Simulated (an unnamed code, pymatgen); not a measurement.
# Diffraction from CsK3H4 with Cs on site 1 exchanged with K on site 2

```cif
data_sample
_cell_length_a 5.84200
_cell_length_b 5.84200
_cell_length_c 5.84200
_cell_angle_alpha 90.0000
_cell_angle_beta 90.0000
_cell_angle_gamma 90.0000
_space_group_name_H-M_alt 'Pm-3m'
_space_group_IT_number 221
loop_
_space_group_symop_operation_xyz
  'x,y,z'
  '-x,-y,-z'
  '-y,x,z'
  'y,-x,-z'
  '-x,-y,z'
  'x,y,-z'
  'y,-x,z'
  '-y,x,-z'
  'x,-y,-z'
  '-x,y,z'
  '-y,-x,-z'
  'y,x,z'
  '-x,y,-z'
  'x,-y,z'
  'y,x,-z'
  '-y,-x,z'
  'z,x,y'
  '-z,-x,-y'
  'z,-y,x'
  '-z,y,-x'
  'z,-x,-y'
  '-z,x,y'
  'z,y,-x'
  '-z,-y,x'
  '-z,x,-y'
  'z,-x,y'
  '-z,-y,-x'
  'z,y,x'
  '-z,-x,y'
  'z,x,-y'
  '-z,y,x'
  'z,-y,-x'
  'y,z,x'
  '-y,-z,-x'
  'x,z,-y'
  '-x,-z,y'
  '-y,z,-x'
  'y,-z,x'
  '-x,z,y'
  'x,-z,-y'
  '-y,-z,x'
  'y,z,-x'
  '-x,-z,-y'
  'x,z,y'
  'y,-z,-x'
  '-y,z,x'
  'x,-z,y'
  '-x,z,-y'
loop_
_atom_site_label
_atom_site_type_symbol
_atom_site_fract_x
_atom_site_fract_y
_atom_site_fract_z
_atom_site_occupancy
  Cs1 Cs 0.500000 0.500000 0.500000 1
  K1 K 0.500000 0.000000 0.000000 1
  H1 H 0.000000 0.500000 0.500000 1
  H2 H 0.000000 0.000000 0.000000 1
```

The structure is made up (other elements in a known structure type) and was relaxed with DFT (PBEsol) in that symmetry; it need not be stable.

Simulated with pymatgen: kinematic powder X-ray diffraction, neutral independent atoms without anomalous dispersion, Lorentz-polarisation factor of an unpolarised beam without monochromator; isotropic B of 0.32 Å² (Cs), 0.6 Å² (K) and 1.02 Å² (H).

Radiation: Co Kα (mean) X-rays, λ = 1.79026 Å; lines of intensity 0.1 or more. Sites are counted in the order of the table. The series: Cs on site 1 exchanged with K on site 2. At x = 0.4 the mixed sites hold 0.6 Cs, 0.4 K (multiplicity 1); 0.8667 K, 0.1333 Cs (multiplicity 3), and the other members scale with x.

The cell is held, so positions stay and only intensities move (strongest line of each pattern = 100). Lines of equal d are named together, the strongest family first.

| 2θ (°) | hkl | x = 0 | 0.02 | 0.2 | 0.4 |
| --- | --- | --- | --- | --- | --- |
| 17.63 | 100 | 35.1 | 33.2 | 18.9 | 7.6 |
| 25.03 | 110 | 31.5 | 29.8 | 16.9 | 6.9 |
| 30.78 | 111 | 100.0 | 100.0 | 100.0 | 100.0 |
| 35.69 | 200 | 55.3 | 55.3 | 55.3 | 55.3 |
| 40.07 | 210 | 19.0 | 18.0 | 10.2 | 4.2 |
| 44.09 | 211 | 14.7 | 13.9 | 7.9 | 3.2 |
| 51.37 | 220 | 36.0 | 36.0 | 36.0 | 36.0 |
| 54.73 | 221+300 | 10.0 | 9.4 | 5.4 | 2.2 |
| 57.96 | 310 | 6.8 | 6.4 | 3.6 | 1.5 |
| 61.09 | 311 | 38.7 | 38.7 | 38.7 | 38.7 |
| 64.12 | 222 | 11.7 | 11.7 | 11.7 | 11.7 |
| 67.07 | 320 | 4.5 | 4.3 | 2.4 | 1.0 |
| 69.96 | 321 | 8.1 | 7.6 | 4.3 | 1.8 |
| 75.60 | 400 | 5.3 | 5.3 | 5.3 | 5.3 |
| 78.36 | 322+410 | 6.0 | 5.7 | 3.3 | 1.3 |

Among lines that reach an intensity of 2 and stay in both lists, at x = 0.4 100 falls most (35.1 to 7.6). Each list is scaled to its own strongest line, so a change of that line moves all others; ratios of lines are what counts.

The contrast between Cs and K is 36 electrons for X-rays and 1.75 fm for neutrons (5.42 and 3.67 fm).

Q: Read x from I(111) = 100.00, I(100) = 15.59.

The ratio I(111)/I(100) runs 2.851 at 0, 3.010 at 0.02, 5.302 at 0.2, 13.089 at 0.4. The sample's 6.414 interpolates to 0.242 on a logarithmic scale of the ratio; the value used was 0.25.

The same ends with neutrons of λ = 1 Å (no thermal factor), 2θ from 0° to 60°, the lines of either list (24 at most); a dash means under 0.1:

```
2θ (°)      hkl  x = 0    0.4
  9.82      100    0.7    0.1
 13.90      110    0.7    0.1
 17.05      111  100.0  100.0
 19.71      200    0.1    0.1
 22.07      210    0.6    0.1
 24.20      211    0.5    0.1
 28.02      220    0.1    0.1
 29.76  221+300    0.4      -
 31.41      310    0.3      -
 32.98      311   84.4   84.4
 35.95      320    0.2      -
 37.35      321    0.4      -
 41.33  322+410    0.3      -
 42.58  411+330    0.2      -
 43.81      331   50.5   50.5
 45.01      420    0.1    0.1
 46.18      421    0.3      -
 47.34      332    0.1      -
 50.67  430+500    0.1      -
 51.75  431+510    0.3      -
 52.81  511+333   49.1   49.1
 54.89  432+520    0.3      -
 55.91      521    0.2      -
 58.90  522+441    0.2      -
```

Wall times in the study that this comes from, which may hold more runs than are used here (CsK3H4), all on 4 threads of Arm Neoverse V1, shared host:

| program | run | level | atoms | k-mesh | cutoff | runs | wall time |
| --- | --- | --- | --- | --- | --- | --- | --- |
| pymatgen | X-ray powder pattern | – | – | – | – | 5 | 2 to 2.8 s each |
| pymatgen | neutron powder pattern | – | – | – | – | 2 | 2.7 to 2.9 s each |
| unnamed code | cell relaxation | PBEsol | 8 | 5×5×5 | 420 eV | 1 | 2.6 s |

[Logs are printed without paths, hosts, clocks, repeated set-up lines and the standing remarks that a program may print on its own settings, such as how far it seeks lower states.]

[A formula made up here can match a known compound.]
